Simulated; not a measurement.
## Slab bands of Ca(111), 13 layers

Wanted: the bands of Ca(111), 13 layers, and its levels against the vacuum.

Calculated with an electronic-structure code; plane-wave DFT, PBEsol, built-in PAW.

## 1. The starting structure

The cell holds 13 atoms: 13 Ca. Cell: a = 3.946 Å, b = 3.946 Å, c = 56.659 Å, α = 90.0°, β = 90.0°, γ = 60.0°. Vacuum lies along c.

## 2. Relaxing the slab

The structure is relaxed first, because levels and dipoles at a surface follow the positions of the outer atoms.

input.yaml

```yaml
crystal:
  lattice:
    - [3.945655839, 0.0, 0.0]
    - [1.9728279195, 3.4170381912, 0.0]
    - [0.0, 0.0, 56.6593740249]
  atoms:
    - { symbol: Ca, position: [0.0, 0.0, 0.1588439716] }
    - { symbol: Ca, position: [0.3333333333, 0.3333333333, 0.2157033097] }
    - { symbol: Ca, position: [0.6666666667, 0.6666666667, 0.2725626478] }
    - { symbol: Ca, position: [0.0, 0.0, 0.3294219858] }
    - { symbol: Ca, position: [0.3333333333, 0.3333333333, 0.3862813239] }
    - { symbol: Ca, position: [0.6666666667, 0.6666666667, 0.4431406619] }
    - { symbol: Ca, position: [0.0, 0.0, 0.5] }
    - { symbol: Ca, position: [0.3333333333, 0.3333333333, 0.5568593381] }
    - { symbol: Ca, position: [0.6666666667, 0.6666666667, 0.6137186761] }
    - { symbol: Ca, position: [0.0, 0.0, 0.6705780142] }
    - { symbol: Ca, position: [0.3333333333, 0.3333333333, 0.7274373522] }
    - { symbol: Ca, position: [0.6666666667, 0.6666666667, 0.7842966903] }
    - { symbol: Ca, position: [0.0, 0.0, 0.8411560284] }
kpoints:
  mp_grid: { grid: [12, 12, 1] }
hamiltonian:
  xc: pbesol
scf:
  occupations: { method: fermi_dirac, width: 0.1 }
  convergence: { dr2_threshold: 1.0e-08 }
efield:
  axis: 3
  dipole_correction: true
  ramp_position: 0.97
  ramp_width: 0.06
relax:
  f_tol: 0.01
  max_steps: 60
  constraints: [{ sites: [3, 4, 5, 6, 7, 8, 9] }]
output:
  write_potential: true
  write_density: true
  volumetric_format: npy
```

Run with:

```console
$ dft run input.yaml --threads 4 --pin off --max-ram 6144MiB --backend cpu --events-out ev --progress --plain --runs-dir out
```

Numbers of over 12 decimals in the logs are rounded to 6 here.

Log:

```text
Engine: dft, x86_64-unknown-linux-gnu
Pseudopotentials: kind: paw
Pseudopotential: Ca, paw, valence charge 10, recommended cutoff 420 eV (normal), Ca.paw
Functional definition: PBEsol
  exchange = pbesol_x
  correlation = pbesol_c
Crystal: 13 atoms, lattice volume = 763.908 Å³
Basis set: ecut = 420 eV, 15105 PW (Γ), exchange–correlation on 54×54×768 points (8 copies of the dense FFT grid, shifted against one another)
Bands: 78, of which v1, the nominal top of the filled ones, is band 65 counted from 1 (64 counted from 0)
Symmetry: 6 space group operations
k-points: 19 of 144 (time reversal used)
Non-local potential: Ca, projectors of the file, l = 0: 3, l = 1: 2, l = 2: 2
PAW form: soft (Blöchl's): semilocal exchange-correlation on the pseudo side does not see the compensation charge
PAW frozen core: Ca, regenerated for the run's functional, and the local potential with it (the file was generated under x = pbe(κ = 0.804, μ = 0.219515), c = pbe(β = 0.066725))
PAW one-centre angular grid: Ca, 110 points (default); XC on 64 Gauss nodes
Initial density: superposition of atomic densities (neutral atoms: chi_scale 0, normalization atom), corrected by the library's trained network
Initial wavefunctions: pseudopotential atomic-orbital guess
Functional: x = pbesol(κ = 0.804, μ = 0.123457), c = pbesol(β = 0.046)
SCF iter   1: F=—  HF=-23317.910478 eV  |F-HF|=—  |Δ(HF+E_count)|=         —  Δρ=3.13e-3  dr2=1.52e1  ethr=1.77e-3  p=0.000 e·Å  D=3.13e-13 V/Å  ΔV_dip=-0.00 eV  dr2_dipole=1.33e-8  V_vac-E_F(+/−)=2.82/2.82 eV  ⟨swp⟩=15.9  Hψ=19147  notcnv=0  defer=1
efield: sawtooth ramp at fractional position 0.9700 (set: `efield.ramp_position`, or a place that a band, a saddle search or an elastic batch's reference lends), width 0.0600; the density the first Hamiltonian is built on has a dipole p = 0.000 e·Å; the dipole correction subtracts the counter field D = 3.13e-13 V/Å, which shifts the + side's vacuum level by -0.00 eV against the − side's; the planar-averaged density in the ramp window peaks in size at 3.8e-6 e/Å³
automatic band count: the SCF goes on with 91 bands, as 78 were too few: the levels above may hold too much charge
preconditioner: auto → LDOS  [metal: Δε(μ)=0.003 eV  Ē_g=2.432 eV  σ=0.100 eV  W_gap=0.01  n_scr=126 (ndim 8)  ℏωp=6.9 eV  f_vac=0.241  D(μ)=17.85/eV (n_scr^D=138)  β→1.0]
SCF iter   2: F=—  HF=-23317.826664 eV  |F-HF|=—  |Δ(HF+E_count)|=   8.38e-2  Δρ=1.00e-3  dr2=6.10e-2  ethr=1.77e-3  p=0.000 e·Å  D=1.91e-7 V/Å  ΔV_dip=-0.00 eV  dr2_dipole=2.04e-8  V_vac-E_F(+/−)=3.00/3.00 eV  ⟨swp⟩=2.9  Hψ=2420  notcnv=0
SCF iter   3: F=—  HF=-23317.824916 eV  |F-HF|=—  |Δ(HF+E_count)|=   1.75e-3  Δρ=6.31e-4  dr2=9.73e-3  ethr=4.69e-5  p=-0.000 e·Å  D=-6.42e-7 V/Å  ΔV_dip=0.00 eV  dr2_dipole=8.81e-13  V_vac-E_F(+/−)=3.01/3.01 eV  ⟨swp⟩=2.8  Hψ=3348  notcnv=0
SCF iter   4: F=—  HF=-23317.823904 eV  |F-HF|=—  |Δ(HF+E_count)|=   1.01e-3  Δρ=1.22e-4  dr2=2.96e-4  ethr=7.48e-6  p=-0.000 e·Å  D=-3.15e-7 V/Å  ΔV_dip=0.00 eV  dr2_dipole=1.57e-10  V_vac-E_F(+/−)=3.02/3.02 eV  ⟨swp⟩=2.5  Hψ=2517  notcnv=0
SCF iter   5: F=—  HF=-23317.823870 eV  |F-HF|=—  |Δ(HF+E_count)|=   3.36e-5  Δρ=4.72e-5  dr2=5.76e-5  ethr=2.27e-7  p=-0.000 e·Å  D=-1.98e-7 V/Å  ΔV_dip=0.00 eV  dr2_dipole=8.44e-11  V_vac-E_F(+/−)=3.02/3.02 eV  ⟨swp⟩=2.1  Hψ=2646  notcnv=0
SCF iter   6: F=—  HF=-23317.823858 eV  |F-HF|=—  |Δ(HF+E_count)|=   1.21e-5  Δρ=8.89e-6  dr2=3.76e-6  ethr=4.43e-8  p=-0.000 e·Å  D=-8.33e-8 V/Å  ΔV_dip=0.00 eV  dr2_dipole=2.77e-13  V_vac-E_F(+/−)=3.03/3.03 eV  ⟨swp⟩=2.1  Hψ=2819  notcnv=0
SCF iter   7: F=—  HF=-23317.824407 eV  |F-HF|=—  |Δ(HF+E_count)|=   5.48e-4  Δρ=3.38e-6  dr2=1.98e-7  ethr=2.89e-9  p=-0.000 e·Å  D=-3.60e-8 V/Å  ΔV_dip=0.00 eV  dr2_dipole=2.30e-12  V_vac-E_F(+/−)=3.03/3.03 eV  ⟨swp⟩=2.3  Hψ=2087  notcnv=0
SCF iter   8: F=—  HF=-23317.824407 eV  |F-HF|=—  |Δ(HF+E_count)|=   1.52e-8  Δρ=1.04e-6  dr2=9.41e-8  ethr=1.52e-10  p=-0.000 e·Å  D=-2.37e-8 V/Å  ΔV_dip=0.00 eV  dr2_dipole=2.51e-12  V_vac-E_F(+/−)=3.03/3.03 eV  ⟨swp⟩=2.1  Hψ=2713  notcnv=0
SCF iter   9: F=-23317.824407 eV  HF=-23317.824407 eV  |F-HF|=2.36e-9  |Δ(HF+E_count)|=   1.47e-9  Δρ=4.66e-7  dr2=5.17e-9  ethr=7.69e-12  p=-0.000 e·Å  D=-1.15e-8 V/Å  ΔV_dip=0.00 eV  dr2_dipole=2.28e-14  V_vac-E_F(+/−)=3.03/3.03 eV  ⟨swp⟩=8.4  Hψ=10404  notcnv=0
SCF 1 converged in 9 iterations: F = -23317.824407 eV  dr2 = 5.17e-9
  greatest PAW one-centre occupation: 0.996 electrons in one spin orbital (limit 2), on the Ca atom at site 0 (counted from 0), in its partial waves of l = 0
relax step   1: F+E_penalty+E_count = -23317.82440652 eV  Δ(F+E_penalty+E_count) = +0.000e0 eV  max|allowed force component| = 1.573e-1 eV/Å  Δτ_max = 0.0000 Å  (9 SCF iters, accepted)
Bands: 91, of which v1, the nominal top of the filled ones, is band 65 counted from 1 (64 counted from 0)
Initial density: handed on by an earlier stage of this run
Initial wavefunctions: those handed on with the density
iter 1 solved again at ethr=5.08e-4 eV; its pass at ethr=3.10e-3 eV (dr2=6.60e-1 eV) is discarded
SCF iter   1: F=—  HF=-23317.876087 eV  |F-HF|=—  |Δ(HF+E_count)|=         —  Δρ=1.84e-3  dr2=5.85e-1  ethr=5.08e-4  p=-0.000 e·Å  D=-1.15e-8 V/Å  ΔV_dip=0.00 eV  dr2_dipole=4.84e-11  V_vac-E_F(+/−)=3.04/3.04 eV  ⟨swp⟩=1.1  Hψ=6669  notcnv=0
efield: sawtooth ramp at fractional position 0.9700 (set: `efield.ramp_position`, or a place that a band, a saddle search or an elastic batch's reference lends), width 0.0600; the density the first Hamiltonian is built on has a dipole p = -0.000 e·Å; the dipole correction subtracts the counter field D = -1.15e-8 V/Å, which shifts the + side's vacuum level by +0.00 eV against the − side's; the planar-averaged density in the ramp window peaks in size at 3.2e-6 e/Å³
preconditioner: auto → LDOS  [metal: Δε(μ)=0.003 eV  Ē_g=2.443 eV  σ=0.100 eV  W_gap=0.01  n_scr=126 (ndim 8)  ℏωp=6.9 eV  f_vac=0.249  D(μ)=16.86/eV (n_scr^D=126)  β→1.0]
SCF iter   2: F=—  HF=-23317.860068 eV  |F-HF|=—  |Δ(HF+E_count)|=   1.60e-2  Δρ=7.64e-4  dr2=3.01e-2  ethr=4.50e-4  p=-0.000 e·Å  D=-8.16e-8 V/Å  ΔV_dip=0.00 eV  dr2_dipole=3.24e-10  V_vac-E_F(+/−)=2.91/2.91 eV  ⟨swp⟩=1.9  Hψ=1889  notcnv=0
SCF iter   3: F=—  HF=-23317.858188 eV  |F-HF|=—  |Δ(HF+E_count)|=   1.88e-3  Δρ=3.64e-4  dr2=3.05e-3  ethr=2.32e-5  p=0.000 e·Å  D=4.50e-7 V/Å  ΔV_dip=-0.00 eV  dr2_dipole=1.00e-9  V_vac-E_F(+/−)=2.96/2.96 eV  ⟨swp⟩=2.0  Hψ=2322  notcnv=0
[...]
SCF iter   9: F=-23317.873420 eV  HF=-23317.873420 eV  |F-HF|=2.39e-9  |Δ(HF+E_count)|=   5.62e-8  Δρ=6.23e-7  dr2=4.83e-9  ethr=7.69e-12  p=0.000 e·Å  D=7.73e-9 V/Å  ΔV_dip=-0.00 eV  dr2_dipole=1.23e-12  V_vac-E_F(+/−)=2.95/2.95 eV  ⟨swp⟩=9.7  Hψ=10111  notcnv=0
SCF 3 converged in 9 iterations: F = -23317.873420 eV  dr2 = 4.83e-9
relax step   3: F+E_penalty+E_count = -23317.87342029 eV  Δ(F+E_penalty+E_count) = -1.494e-2 eV  max|allowed force component| = 3.859e-2 eV/Å  Δτ_max = 0.1945 Å  (9 SCF iters, accepted)
[...]
relax step   4: F+E_penalty+E_count = -23317.87419338 eV  Δ(F+E_penalty+E_count) = -7.731e-4 eV  max|allowed force component| = 1.611e-2 eV/Å  Δτ_max = 0.0498 Å  (9 SCF iters, accepted)
SCF iter   1: F=—  HF=-23317.873856 eV  |F-HF|=—  |Δ(HF+E_count)|=         —  Δρ=1.53e-4  dr2=6.55e-3  ethr=1.07e-4  p=0.000 e·Å  D=6.61e-9 V/Å  ΔV_dip=-0.00 eV  dr2_dipole=1.53e-13  V_vac-E_F(+/−)=2.95/2.95 eV  ⟨swp⟩=3.0  Hψ=2858  notcnv=0
efield: sawtooth ramp at fractional position 0.9700 (set: `efield.ramp_position`, or a place that a band, a saddle search or an elastic batch's reference lends), width 0.0600; the density the first Hamiltonian is built on has a dipole p = 0.000 e·Å; the dipole correction subtracts the counter field D = 6.61e-9 V/Å, which shifts the + side's vacuum level by -0.00 eV against the − side's; the planar-averaged density in the ramp window peaks in size at 1.4e-6 e/Å³
preconditioner: auto → LDOS  [metal: Δε(μ)=0.009 eV  Ē_g=2.446 eV  σ=0.100 eV  W_gap=0.02  n_scr=126 (ndim 8)  ℏωp=6.9 eV  f_vac=0.253  D(μ)=16.92/eV (n_scr^D=126)  β→1.0]
SCF iter   2: F=—  HF=-23317.873770 eV  |F-HF|=—  |Δ(HF+E_count)|=   8.68e-5  Δρ=5.28e-5  dr2=4.94e-4  ethr=5.04e-6  p=0.000 e·Å  D=1.01e-8 V/Å  ΔV_dip=-0.00 eV  dr2_dipole=1.25e-11  V_vac-E_F(+/−)=2.96/2.96 eV  ⟨swp⟩=1.3  Hψ=2032  notcnv=0
SCF iter   3: F=—  HF=-23317.873775 eV  |F-HF|=—  |Δ(HF+E_count)|=   5.80e-6  Δρ=3.33e-5  dr2=3.10e-5  ethr=3.80e-7  p=-0.000 e·Å  D=-3.76e-9 V/Å  ΔV_dip=0.00 eV  dr2_dipole=6.64e-12  V_vac-E_F(+/−)=2.95/2.95 eV  ⟨swp⟩=2.0  Hψ=1837  notcnv=0
SCF iter   4: F=—  HF=-23317.873800 eV  |F-HF|=—  |Δ(HF+E_count)|=   2.49e-5  Δρ=1.30e-5  dr2=1.89e-6  ethr=2.39e-8  p=-0.000 e·Å  D=-7.21e-9 V/Å  ΔV_dip=0.00 eV  dr2_dipole=6.80e-13  V_vac-E_F(+/−)=2.95/2.95 eV  ⟨swp⟩=2.0  Hψ=2229  notcnv=0
SCF iter   5: F=—  HF=-23317.874349 eV  |F-HF|=—  |Δ(HF+E_count)|=   5.49e-4  Δρ=3.30e-6  dr2=3.98e-7  ethr=1.45e-9  p=-0.000 e·Å  D=-4.47e-9 V/Å  ΔV_dip=0.00 eV  dr2_dipole=4.83e-14  V_vac-E_F(+/−)=2.95/2.95 eV  ⟨swp⟩=2.1  Hψ=2618  notcnv=0
SCF iter   6: F=—  HF=-23317.874349 eV  |F-HF|=—  |Δ(HF+E_count)|=   2.42e-8  Δρ=2.26e-6  dr2=6.64e-8  ethr=3.06e-10  p=-0.000 e·Å  D=-1.21e-9 V/Å  ΔV_dip=0.00 eV  dr2_dipole=2.50e-12  V_vac-E_F(+/−)=2.95/2.95 eV  ⟨swp⟩=2.0  Hψ=2553  notcnv=0
SCF iter   7: F=-23317.874349 eV  HF=-23317.874349 eV  |F-HF|=2.46e-9  |Δ(HF+E_count)|=   9.83e-9  Δρ=2.70e-7  dr2=4.75e-9  ethr=7.69e-12  p=-0.000 e·Å  D=-1.50e-9 V/Å  ΔV_dip=0.00 eV  dr2_dipole=6.20e-14  V_vac-E_F(+/−)=2.95/2.95 eV  ⟨swp⟩=7.4  Hψ=10493  notcnv=0
SCF 5 converged in 7 iterations: F = -23317.874349 eV  dr2 = 4.75e-9
relax step   5: F+E_penalty+E_count = -23317.87434936 eV  Δ(F+E_penalty+E_count) = -1.560e-4 eV  max|allowed force component| = 1.122e-3 eV/Å  Δτ_max = 0.0123 Å  (7 SCF iters, accepted)
NSCF: frozen V_eff on 19 k-points
the search or the solves at the SCF's close seem to have found levels that the self-consistency loop had missed (the run counts 1). By its estimate they hold 1.64e-12 electrons. The energies and the density leave them out; if the run goes on with those levels, later outputs use occupations computed again with them
WARN: The output density's exchange-correlation potential varies sharply where the density is thin. Do not read a vacuum level from v_tot or v_xc, or from such a field of the output density. On a cell that repeats whose density bears no net charge and no dipole along the vacuum's axis use v_es (v_loc + v_h of the components); under efield.dipole_correction with no amplitude use v_es + v_field, which holds any externa [...]
SCF converged after 7 iterations
Free energy (F): -23317.874349 eV
Harris-Foulkes:  -23317.874349 eV  (|F-HF|=2.46e-9)
Internal energy: -23317.327885 eV  (E = F + TS)
E sigma→0 (E₀):  -23317.601117 eV
Entropy (-TS):   -0.546464 eV (-42.036 meV/atom)
Fermi energy:    2.730973 eV
Dipole field:    D = 0.000000 V/Å  (p = 0.000001 e·Å, saw-weighted, corrected)
Work function:   Φ+ = 2.9526 eV   Φ− = 2.9526 eV
Levels:          The Fermi level and band energies are counted from a zero that moves with the ramp; work functions are not
--- Per-component energies (eV) ---
  E_band       = -2561.619590
  E_kinetic    = 3574.797229
  E_local      = -90434.676034  (includes V_loc(G=0)·N_el)
  E_nonlocal   = 840.622338
  E_hartree    = 43241.185959
  E_xc         = -1742.241368
  E_vxc        = -2182.601205  (∫ρ·V_xc dr)
  E_paw        = -10877.044452  (= ΣΔE_a)
  E_vpaw       = -842.142550  (= ΣTr[D̂ρ^β])
  E_aug_tail   = -0.000074  (compensation charges beyond the density's cutoff)
  E_efield     = 0.000000  (sawtooth field / dipole correction)
  E_vefield    = -0.000000  (∫n·V_field dr)
  E_ewald      = 32078.484190
  E_core_change = 1.544326  (= ΣΔE_core)
  E_smearing   = -0.546464  (= −TS)
  E_closure    = -0.000000  (closes the sum)
  Σ components = -23317.874349   (vs F -23317.874349, Δ=0.00e0)
--- Forces (eV/Å), atoms counted from 1 ---
  atom   1  Ca     0.00000000     0.00000000    -0.00057409
  atom   2  Ca     0.00000000     0.00000000     0.00005458
  atom   3  Ca    -0.00000000     0.00000000    -0.00112227
  atom   4  Ca     0.00000000    -0.00000000     0.09113770
  atom   5  Ca     0.00000000    -0.00000000     0.00254132
  atom   6  Ca    -0.00000000     0.00000000    -0.00072805
  atom   7  Ca    -0.00000000    -0.00000000    -0.00000000
  atom   8  Ca     0.00000000    -0.00000000     0.00072814
  atom   9  Ca    -0.00000000     0.00000000    -0.00254140
  atom  10  Ca    -0.00000000     0.00000000    -0.09113768
  atom  11  Ca     0.00000000    -0.00000000     0.00112231
  atom  12  Ca    -0.00000000    -0.00000000    -0.00005455
  atom  13  Ca    -0.00000000    -0.00000000     0.00057403
  max |Σ_I F_I| component: 4.12e-8 eV/Å
--- Band table (eV; the first three rows and the last of 19) ---
  k-point 0: bands = [... 61 lower, 0.7227, 1.0741, 1.4050, 1.6535, 2.6465, 2.8223, 2.9929, 3.2003, ... 22 higher]
  k-point 1: bands = [... 61 lower, 0.8144, 1.1648, 1.4966, 1.7514, 2.6601, 2.8449, 3.0249, 3.2302, ... 22 higher]
  k-point 2: bands = [... 61 lower, 1.0784, 1.4236, 1.7553, 2.0279, 2.7047, 2.9123, 3.1142, 3.3136, ... 22 higher]
  k-point 18: bands = [... 61 lower, 2.6626, 2.6626, 2.6876, 2.7518, 2.7518, 2.8476, 2.8945, 2.8945, ... 22 higher]
--- Relaxed structure (5 steps of the walk, 5 accepted, 0 SCFs on fresh bases) ---
  F+E_penalty+E_count = -23317.87434936 eV   max|allowed force component| = 1.122e-3 eV/Å
  atoms:
    - { symbol: Ca, position: [1.1034353412343664e-17, 0, 0.165765] }
    - { symbol: Ca, position: [0.333333, 0.333333, 0.219361] }
    - { symbol: Ca, position: [0.666667, 0.666667, 0.274415] }
    - { symbol: Ca, position: [0.0, 0.0, 0.329422] }
    - { symbol: Ca, position: [0.333333, 0.333333, 0.3862813239] }
    - { symbol: Ca, position: [0.666667, 0.666667, 0.443141] }
    - { symbol: Ca, position: [0.0, 0.0, 0.5] }
    - { symbol: Ca, position: [0.333333, 0.333333, 0.5568593381] }
    - { symbol: Ca, position: [0.666667, 0.666667, 0.613719] }
    - { symbol: Ca, position: [0.0, 0.0, 0.6705780142] }
    - { symbol: Ca, position: [0.333333, 0.333333, 0.725585] }
    - { symbol: Ca, position: [0.666667, 0.666667, 0.780639] }
    - { symbol: Ca, position: [-1.1034344924051675e-17, 0, 0.834235] }
```

Elapsed: 1.9 min, on 4 threads of Intel Xeon Platinum 8488C (Sapphire Rapids), shared host; peak memory 2.2 GiB; 7.6 min of CPU time.

Relaxation path:

```tsv
step	energy less that of the first step (eV)	largest force component (eV/Å)
1	0.0000	0.1573
2	-0.0341	0.0956
3	-0.0490	0.0386
4	-0.0498	0.0161
5	-0.0499	0.0011
```

The run keeps the 6 symmetry operations that it works with, so distortions that break them were not tested.

The atoms that moved most (Å):

```tsv
atom	dx	dy	dz	length
Ca1	0.000	0.000	0.392	0.392
Ca13	0.000	0.000	-0.392	0.392
Ca2	0.000	0.000	0.207	0.207
Ca12	0.000	0.000	-0.207	0.207
Ca11	0.000	0.000	-0.105	0.105
Ca3	0.000	0.000	0.105	0.105
```

This step gave:

```
energy at zero smearing   : -23317.6011 eV
work function, upper face : 2.953 eV
```

The relaxation took 5 steps and lowered the energy by 0.050 eV; the largest force on the free atoms ends at 0.0011 eV/Å.

The work function of the upper face is 2.95 eV.

(Part 1 of 2 ends here.)

[Logs are printed without paths, hosts, clocks, repeated set-up lines and the standing remarks that a program may print on its own settings, such as how far it seeks lower states.]

[Hosts, paths, dates, database ids (printed as entryN), source tags and the programs' standing remarks are cut or masked in the printed files.]

[Maps of the electrostatic potential energy from the program leave out the sawtooth potential of an applied field or a dipole correction, so their vacuum need not be flat; planar profiles and work functions include it.]
